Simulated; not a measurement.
# The 1T-NiTe2 bilayer (AA) under a gate, part 2 of 2

How does the 1T-NiTe2 bilayer (AA) take up charge from its gate?

Plane-wave DFT, PBE-D3(BJ), built-in PAW (the session's first sound run).

So far. Step 9 (Gated layer, added electrons -3×10¹³ per cm²): Against the uncharged case this takes -1.99 V.

## Step 10: Gated layer, added electrons -6×10¹³ per cm²

File input.yaml:

```yaml
crystal:
  lattice:
    - [3.7949016228, 0.0, 0.0]
    - [-1.8974508114, 3.2864812102, 0.0]
    - [0.0, 0.0, 46.2098038971]
  atoms:
    - { symbol: Te, position: [0.6666666667, 0.3333333333, 0.4144142235] }
    - { symbol: Ni, position: [0.0, 0.0, 0.4439017766] }
    - { symbol: Te, position: [0.3333333333, 0.6666666667, 0.4722791804] }
    - { symbol: Te, position: [0.6666666667, 0.3333333333, 0.5277208196] }
    - { symbol: Ni, position: [0.0, 0.0, 0.5560982234] }
    - { symbol: Te, position: [0.3333333333, 0.6666666667, 0.5855857765] }
  periodic: [true, true, false]
  symmetry: { detect: true }
total_charge: 0.074831
kpoints:
  mp_grid: { grid: [42, 42, 1] }
  band_path:
    path: [[0, 0, 0], [0.5, 0, 0], [0.33333333, 0.33333333, 0], [0, 0, 0]]
    npoints: 16
hamiltonian:
  xc: pbe
  dispersion: d3bj
scf:
  occupations: { method: fermi_dirac, width: 0.02585 }
  convergence: { dr2_threshold: 1.0e-10 }
output:
  forces: true
  eigenvalues: true
  dos: { projected: true, e_range: [-3, 3], de: 0.01 }
  write_potential: true
  write_density: true
  volumetric_format: npy
  elf: true
external_charges:
  - { charge: 0, barrier: 10, axis: 3, height: 30.56, sigma: 0.25 }
  - { charge: -0.074831, axis: 3, height: 32.06, sigma: 0.5 }
```

On the command line:

```bash
$ dft run input.yaml --threads 4 --pin off --max-ram 16384MiB --backend cpu --events-out ev --progress --plain --runs-dir out
```

It took 6.4 min on 4 threads of Arm Neoverse V1, shared host; peak memory 3.6 GiB; 25 min of CPU time.

The density of states has structure finer than the step of the table below, so its rows give means over 0.1 eV, whole bins alone (the curve runs from -3 to 1.99 eV). Peaks (eV: height): -2.79: 13.8, -2.47: 13.7, -2.10: 44.8, -1.80: 17.9, -1.60: 14.0, 1.15: 8.86, 1.51: 10.7.

Table of density of states by energy, zero at the Fermi level; means over each step:

| energy (eV) | density of states (states/eV a cell) |
| --- | --- |
| -2.9 | 4.08 |
| -2.8 | 9.63 |
| -2.7 | 7.22 |
| -2.6 | 7.97 |
| -2.5 | 9.52 |
| -2.4 | 9.06 |
| -2.3 | 5.39 |
| -2.2 | 7.96 |
| -2.1 | 28.9 |
| -2.0 | 10.6 |
| -1.9 | 10.1 |
| -1.8 | 12.4 |
| -1.7 | 7.64 |
| -1.6 | 9.29 |
| -1.5 | 5.82 |
| -1.4 | 5.20 |
| -1.3 | 4.75 |
| -1.2 | 4.51 |
| -1.1 | 5.15 |
| -1.0 | 5.16 |
| -0.9 | 4.33 |
| -0.8 | 3.12 |
| -0.7 | 2.89 |
| -0.6 | 2.56 |
| -0.5 | 2.25 |
| -0.4 | 1.85 |
| -0.3 | 1.68 |
| -0.2 | 2.75 |
| -0.1 | 3.63 |
| 0.0 | 4.02 |
| 0.1 | 5.28 |
| 0.2 | 4.61 |
| 0.3 | 4.14 |
| 0.4 | 3.81 |
| 0.5 | 2.53 |
| 0.6 | 1.84 |
| 0.7 | 2.99 |
| 0.8 | 5.34 |
| 0.9 | 6.10 |
| 1.0 | 4.34 |
| 1.1 | 5.21 |
| 1.2 | 5.59 |
| 1.3 | 3.47 |
| 1.4 | 4.39 |
| 1.5 | 7.69 |
| 1.6 | 3.95 |
| 1.7 | 5.47 |
| 1.8 | 2.40 |
| 1.9 | 0.215 |

Against the uncharged case this takes -4.01 V.

## Step 11: Gated layer, added electrons -10×10¹³ per cm²

input.yaml, as its differences from that of step 10:

```diff
@@ -14,3 +14,3 @@
   symmetry: { detect: true }
-total_charge: 0.074831
+total_charge: 0.124719
 kpoints:
@@ -36,2 +36,2 @@
   - { charge: 0, barrier: 10, axis: 3, height: 30.56, sigma: 0.25 }
-  - { charge: -0.074831, axis: 3, height: 32.06, sigma: 0.5 }
+  - { charge: -0.124719, axis: 3, height: 32.06, sigma: 0.5 }
```

Wall time 8.1 min (4 threads); peak memory 3.6 GiB.

The density of states has structure finer than the step of the table below, so its rows give means over 0.2 eV, whole bins alone (the curve runs from -3 to 1.99 eV). Peaks (eV: height): -2.79: 13.9, -2.47: 16.3, -2.10: 42.0, -1.80: 18.1, -1.60: 17.6, 1.53: 11.4, 1.74: 8.77.

Density of states against energy, zero at the Fermi level; means over each step:

| energy (eV) | density of states (states/eV a cell) |
| --- | --- |
| -2.8 | 7.92 |
| -2.6 | 7.78 |
| -2.4 | 9.32 |
| -2.2 | 12.4 |
| -2.0 | 14.8 |
| -1.8 | 10.6 |
| -1.6 | 8.28 |
| -1.4 | 5.22 |
| -1.2 | 4.55 |
| -1.0 | 5.08 |
| -0.8 | 3.21 |
| -0.6 | 2.61 |
| -0.4 | 1.97 |
| -0.2 | 2.70 |
| 0.0 | 4.09 |
| 0.2 | 4.74 |
| 0.4 | 3.81 |
| 0.6 | 2.03 |
| 0.8 | 5.01 |
| 1.0 | 4.26 |
| 1.2 | 5.17 |
| 1.4 | 4.35 |
| 1.6 | 5.56 |
| 1.8 | 3.24 |

Against the uncharged case this takes -6.74 V.

## Step 12: The series together

This step: plane-wave DFT, PBE-D3(BJ), built-in PAW; charging by gates.

The potential behind each gate is read from every run and counted from the uncharged case.

Voltage on the gate against the layer's Fermi level, from the uncharged case. Gate voltage against added electrons:

| added electrons (10¹³ per cm²) | gate voltage (V) |
| --- | --- |
| -10.00 | -6.74 |
| -6.00 | -4.01 |
| -3.00 | -1.99 |
| -1.00 | -0.658 |
| 0.00 | 0 |
| 1.00 | 0.654 |
| 3.00 | 1.95 |
| 6.00 | 3.85 |
| 10.00 | 6.29 |

Charge step over voltage step between neighbouring densities. Table of total capacitance by added electrons:

| added electrons (10¹³ per cm²) | total capacitance (µF/cm²) |
| --- | --- |
| -8.00 | 2.34 |
| -4.50 | 2.38 |
| -2.00 | 2.41 |
| -0.50 | 2.43 |
| 0.50 | 2.45 |
| 2.00 | 2.48 |
| 4.50 | 2.53 |
| 8.00 | 2.63 |

Work function of the face away from the gate. The work function of the far face by added electrons:

| added electrons (1e13 /cm²) | work function of the far face (eV) |
| --- | --- |
| -10.00 | 4.51 |
| -6.00 | 4.52 |
| -3.00 | 4.53 |
| -1.00 | 4.53 |
| 0.00 | 4.53 |
| 1.00 | 4.54 |
| 3.00 | 4.54 |
| 6.00 | 4.55 |
| 10.00 | 4.56 |

By hand: 10¹³ electrons per cm² are 0.001 e/Å², which by Gauss's law end a field of 0.181 V/Å. At 10×10¹³ holes per cm² the field towards a gate is 1.810 V/Å, which over the 5 Å from the outer atoms would drop 9.05 V; the run needs 6.74 V.

## Step 13: Varying the input

This step: plane-wave DFT, PBE-D3(BJ), built-in PAW, but for the change named below.

A run with a changed input: it repeats the earlier run at 1 × 10¹³ added electrons per cm² with magnetization to spin_polarized: true, scf.lower_state_search to standard, scf.occupations.width from 0.02585 removed and scf.occupations.method from fermi_dirac to tetrahedron.

File input.yaml:

```yaml
crystal:
  lattice:
    - [3.7949016228, 0.0, 0.0]
    - [-1.8974508114, 3.2864812102, 0.0]
    - [0.0, 0.0, 46.2098038971]
  atoms:
    - { symbol: Te, position: [0.6666666667, 0.3333333333, 0.4144142235], spin: 2.0 }
    - { symbol: Ni, position: [0.0, 0.0, 0.4439017766], spin: 2.0 }
    - { symbol: Te, position: [0.3333333333, 0.6666666667, 0.4722791804], spin: 3.0 }
    - { symbol: Te, position: [0.6666666667, 0.3333333333, 0.5277208196], spin: 3.0 }
    - { symbol: Ni, position: [0.0, 0.0, 0.5560982234], spin: 2.0 }
    - { symbol: Te, position: [0.3333333333, 0.6666666667, 0.5855857765], spin: 3.0 }
  periodic: [true, true, false]
  symmetry: { detect: true }
total_charge: -0.012472
kpoints:
  mp_grid: { grid: [42, 42, 1] }
  band_path:
    path: [[0, 0, 0], [0.5, 0, 0], [0.33333333, 0.33333333, 0], [0, 0, 0]]
    npoints: 16
hamiltonian:
  xc: pbe
  dispersion: d3bj
scf:
  occupations: { method: tetrahedron }
  convergence: { dr2_threshold: 1.0e-10 }
  lower_state_search: standard
output:
  forces: true
  eigenvalues: true
  write_potential: true
  write_density: true
  volumetric_format: npy
external_charges:
  - { charge: 0, barrier: 10, axis: 3, height: 30.56, sigma: 0.25 }
  - { charge: 0.012472, axis: 3, height: 32.06, sigma: 0.5 }
magnetization:
  spin_polarized: true
```

Elapsed: 27 min, on 4 threads; peak memory 7.6 GiB; 1.8 h of CPU time.

This step gave:

```
potential beyond the upper barrier and gate, less the barrier, from the Fermi level : 3.790 eV
```

Deep bands are left out, so band numbers here count from the lowest band kept and differ from the log's. Electronic bands along the path, in eV, zero at the Fermi level; # counts the bands kept:

| point | up #14 | up #15 | up #19 | up #20 | down #14 | down #15 | down #19 | down #20 |
| --- | --- | --- | --- | --- | --- | --- | --- | --- |
| Γ | 0.00 | 0.00 | 1.33 | 1.33 | 0.00 | 0.00 | 1.33 | 1.33 |
| halfway | -1.30 | -1.19 | -0.04 | 1.03 | -1.30 | -1.19 | -0.04 | 1.03 |
| M | -2.10 | -2.09 | 0.35 | 0.83 | -2.10 | -2.09 | 0.35 | 0.83 |
| halfway | -2.13 | -1.97 | 0.19 | 0.40 | -2.13 | -1.97 | 0.19 | 0.40 |
| K | -2.16 | -1.80 | -0.13 | -0.13 | -2.16 | -1.80 | -0.13 | -0.13 |
| halfway | -1.65 | -1.38 | 0.42 | 0.61 | -1.65 | -1.38 | 0.42 | 0.61 |
| Γ | 0.00 | 0.00 | 1.33 | 1.33 | 0.00 | 0.00 | 1.33 | 1.33 |

| quantity | this run | earlier run | difference |
| --- | --- | --- | --- |
| potential beyond the upper barrier and gate, less the barrier, from the Fermi level (eV) | 3.790 | 3.799 | -0.0095 |

Nothing in the table moves by 0.01 in its unit. The run took 45 SCF cycles against 15.

Of the bands kept, 10 cross the Fermi level on this path, both spins counted.

## Step 14: Varying the input: magnetization = {"spin_polarized": true}

Another changed input: it repeats the earlier run at 1 × 10¹³ added electrons per cm² with magnetization to spin_polarized: true.

input.yaml, the sections that differ from step 13:

```yaml
crystal:
  lattice:
    - [3.7949016228, 0.0, 0.0]
    - [-1.8974508114, 3.2864812102, 0.0]
    - [0.0, 0.0, 46.2098038971]
  atoms:
    - { symbol: Te, position: [0.6666666667, 0.3333333333, 0.4144142235], spin: 0.2 }
    - { symbol: Ni, position: [0.0, 0.0, 0.4439017766], spin: 0.2 }
    - { symbol: Te, position: [0.3333333333, 0.6666666667, 0.4722791804], spin: 0.2 }
    - { symbol: Te, position: [0.6666666667, 0.3333333333, 0.5277208196], spin: 0.2 }
    - { symbol: Ni, position: [0.0, 0.0, 0.5560982234], spin: 0.2 }
    - { symbol: Te, position: [0.3333333333, 0.6666666667, 0.5855857765], spin: 0.2 }
  periodic: [true, true, false]
  symmetry: { detect: true }
scf:
  occupations: { method: fermi_dirac, width: 0.02585 }
  convergence: { dr2_threshold: 1.0e-10 }
# total_charge, kpoints, hamiltonian, output, external_charges, magnetization: as in step 13
```

Wall time 14 min (4 threads); peak memory 6.4 GiB; 56 min of CPU time.

This step gave:

```
energy at zero smearing                                                             : -39602.7865 eV
potential beyond the upper barrier and gate, less the barrier, from the Fermi level : 3.799 eV
```

Deep bands are left out, so band numbers here count from the lowest band kept and differ from the log's. Electronic bands along the path, in eV, zero at the Fermi level; # counts the bands kept:

| point | up #14 | up #15 | up #19 | up #20 | down #14 | down #15 | down #19 | down #20 |
| --- | --- | --- | --- | --- | --- | --- | --- | --- |
| Γ | 0.00 | 0.00 | 1.33 | 1.33 | 0.00 | 0.00 | 1.33 | 1.33 |
| halfway | -1.29 | -1.19 | -0.03 | 1.04 | -1.29 | -1.19 | -0.03 | 1.04 |
| M | -2.09 | -2.08 | 0.36 | 0.84 | -2.09 | -2.08 | 0.36 | 0.84 |
| halfway | -2.13 | -1.96 | 0.19 | 0.41 | -2.13 | -1.96 | 0.19 | 0.41 |
| K | -2.16 | -1.79 | -0.12 | -0.12 | -2.16 | -1.79 | -0.12 | -0.12 |
| halfway | -1.64 | -1.37 | 0.42 | 0.61 | -1.64 | -1.37 | 0.42 | 0.61 |
| Γ | 0.00 | 0.00 | 1.33 | 1.33 | 0.00 | 0.00 | 1.33 | 1.33 |

| quantity | this run | earlier run | difference |
| --- | --- | --- | --- |
| potential beyond the upper barrier and gate, less the barrier, from the Fermi level (eV) | 3.799 | 3.799 | 0 |

Nothing in the table moves by 0.01 in its unit. The run took 16 SCF cycles against 15.

Of the bands kept, 14 cross the Fermi level on this path, both spins counted.

## Step 15: Outcome

```yaml
gap_with_uncharged_gates: none
gate_voltage_at_10x1e13_holes_per_cm2: -6.74 V
gate_voltage_at_10x1e13_electrons_per_cm2: +6.29 V
total_capacitance_near_8x1e13_holes_per_cm2: 2.34 µF/cm²
```

In words: Putting 10×10¹³ holes per cm² on the layer takes -6.74 V on the gate; how far the Fermi level moves against the bands is taken for single layers without spin and with an even electron count alone. Plates 5 Å apart would give 1.77 µF/cm² in vacuum; the computed total runs from 2.3 to 2.63 µF/cm². A value over that of the plates means that the screening charge has its centre outside the outer atoms; a low density of states works the other way. Few carriers sample few k-points, so the slopes at the lowest densities depend on the mesh and on the temperature. The gates are charged sheets behind model barriers, not atoms. The main runs have no spin polarisation; a magnetic state could lie lower and would change these results. Spin-orbit coupling is left out, which matters for the bands of elements this heavy.

[Logs are printed without paths, hosts, clocks, repeated set-up lines and the standing remarks that a program may print on its own settings, such as how far it seeks lower states.]

[Hosts, paths, dates, database ids (printed as entryN), source tags and the programs' standing remarks are cut or masked in the printed files.]

[Maps of the electrostatic potential energy from the program leave out the sawtooth potential of an applied field or a dipole correction, so their vacuum need not be flat; planar profiles and work functions include it.]

[The density of states shown here was stored with 400 of the rows of the run's finer table, so its peaks can read low, often by over a quarter, or be missed, and its means over a window can be off by a tenth or more.]
